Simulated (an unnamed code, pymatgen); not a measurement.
## Diffraction from FeBiS4 with strain component xy (engineering shear)

Space group Cmmm (no. 65), a = 8.2679 Å, b = 8.4146 Å, c = 3.8053 Å.

```
site  atom       x       y    z
  2c    Bi     1/2       0  1/2
  2a    Fe       0       0    0
  4h     S  0.1589       0  1/2
  4i     S     1/2  0.2299    0
```

A made-up structure: cell and coordinates come from a PBE relaxation of a made-up starting structure.

Simulated with pymatgen: kinematic powder X-ray diffraction, neutral independent atoms without anomalous dispersion, Lorentz-polarisation factor of an unpolarised beam without monochromator; isotropic B of 0.64 Å² (Bi), 1.21 Å² (Fe) and 1.34 Å² (S).

Radiation: Cu Kα (mean) X-rays, λ = 1.54184 Å; lines of intensity 1 or more. The frame has x along a, y in the ab plane and z along c*. The series: strain component xy (engineering shear), fractional coordinates held.

Lines within 0.002° are merged and each list is scaled to its strongest, cut at its first lines and, in the strained lists, at 1. Unstrained pattern:

```
2θ (°)   d (Å)      I  hkl
15.022  5.8975   55.8  110
21.116  4.2073   73.9  020
21.496  4.1339   93.3  200
23.377  3.8053   16.9  001
27.903  3.1975  100.0  111
30.311  2.9487   25.0  220
31.705  2.8222   56.9  021
31.966  2.7998    2.2  201
33.744  2.6562    5.0  130
34.237  2.6191   29.2  310
38.628  2.3308   29.3  221
41.458  2.1781   44.9  131
41.873  2.1574   68.1  311
42.996  2.1037   22.4  040
43.798  2.0670   12.0  400
46.178  1.9658    9.1  330
47.805  1.9027   16.5  002
48.559  1.8749   18.3  240
49.108  1.8552    5.9  420
49.510  1.8411    5.3  041
50.395  1.8108    6.5  112
52.386  1.7465   39.8  331
```

Strain -0.005: cell a = 8.2679 Å, b = 8.4146 Å, c = 3.8053 Å, α = 90.00°, β = 90.00°, γ = 90.29°; space group P2/m.

```tsv
2θ (°)	I	hkl
14.985	30.0	1 -1 0
15.060	29.7	110
21.117	79.2	020
21.496	100.0	200
23.377	18.1	001
27.882	53.7	1 -1 1
27.924	53.5	111
30.234	13.5	2 -2 0
30.389	13.3	220
31.705	60.9	021
31.966	2.4	201
33.692	2.7	1 -3 0
33.797	2.7	130
34.185	15.7	3 -1 0
34.290	15.6	310
38.566	15.8	2 -2 1
38.691	15.6	221
41.414	24.1	1 -3 1
41.503	24.0	131
41.829	36.6	3 -1 1
41.917	36.4	311
42.996	24.0	040
43.798	12.9	400
46.056	4.9	3 -3 0
46.301	4.8	330
47.805	17.7	002
```

Strain -0.01: cell a = 8.2680 Å, b = 8.4147 Å, c = 3.8053 Å, α = 90.00°, β = 90.00°, γ = 90.57°; space group P2/m.

```
2θ (°)      I     hkl
14.947   30.2  1 -1 0
15.098   29.6     110
21.117   79.2     020
21.496  100.0     200
23.377   18.1     001
27.862   53.8  1 -1 1
27.945   53.4     111
30.157   13.6  2 -2 0
30.467   13.2     220
31.705   60.9     021
31.967    2.4     201
33.640    2.7  1 -3 0
33.851    2.7     130
34.134   15.8  3 -1 0
34.343   15.5     310
38.504   15.8  2 -2 1
38.755   15.5     221
41.370   24.2  1 -3 1
41.548   23.9     131
41.786   36.7  3 -1 1
41.962   36.2     311
42.997   24.0     040
43.800   12.9     400
45.935    5.0  3 -3 0
46.424    4.8     330
47.805   17.7     002
```

Strain -0.02: cell a = 8.2683 Å, b = 8.4150 Å, c = 3.8053 Å, α = 90.00°, β = 90.00°, γ = 91.15°; space group P2/m.

```
2θ (°)      I     hkl
14.873   30.5  1 -1 0
15.175   29.2     110
21.120   79.2     020
21.499  100.0     200
23.377   18.1     001
27.821   54.0  1 -1 1
27.988   53.2     111
30.004   13.7  2 -2 0
30.625   13.1     220
31.707   60.9     021
31.968    2.4     201
33.537    2.7  1 -3 0
33.960    2.6     130
34.033   15.9  3 -1 0
34.451   15.4     310
38.380   16.0  2 -2 1
38.882   15.4     221
41.285   24.4  1 -3 1
41.640   23.8     131
41.701   37.0  3 -1 1
42.053   36.0     311
43.003   24.0     040
43.805   12.9     400
45.695    5.0  3 -3 0
46.672    4.7     330
47.805   17.7     002
```

At strain -0.02, 111 at 27.903° splits into 27.821° (1 -1 1) and 27.988° (111); 200 at 21.496° hardly moves; 020 at 21.116° hardly moves; 311 at 41.873° splits into 41.701° (3 -1 1) and 42.053° (311). The symmetry falls from Cmmm to P2/m. A line shifts by Δ(2θ) = −2 tan θ Δd/d, more at high angle for equal Δd/d.

Measured cost of this study's runs, whether or not they are used above (FeBiS4), all on 4 threads of Arm Neoverse V2, shared host:

| program | run | level | atoms | k-mesh | cutoff | runs | wall time |
| --- | --- | --- | --- | --- | --- | --- | --- |
| pymatgen | X-ray powder pattern | – | – | – | – | 2 | 1.1 s each |
| unnamed code | cell relaxation | PBE, spin-polarised | 6 | 5×5×7 | 420 eV | 1 | 49 s |

[Logs are printed without paths, hosts, clocks, repeated set-up lines and the standing remarks that a program may print on its own settings, such as how far it seeks lower states.]

[A formula made up here can match a known compound.]
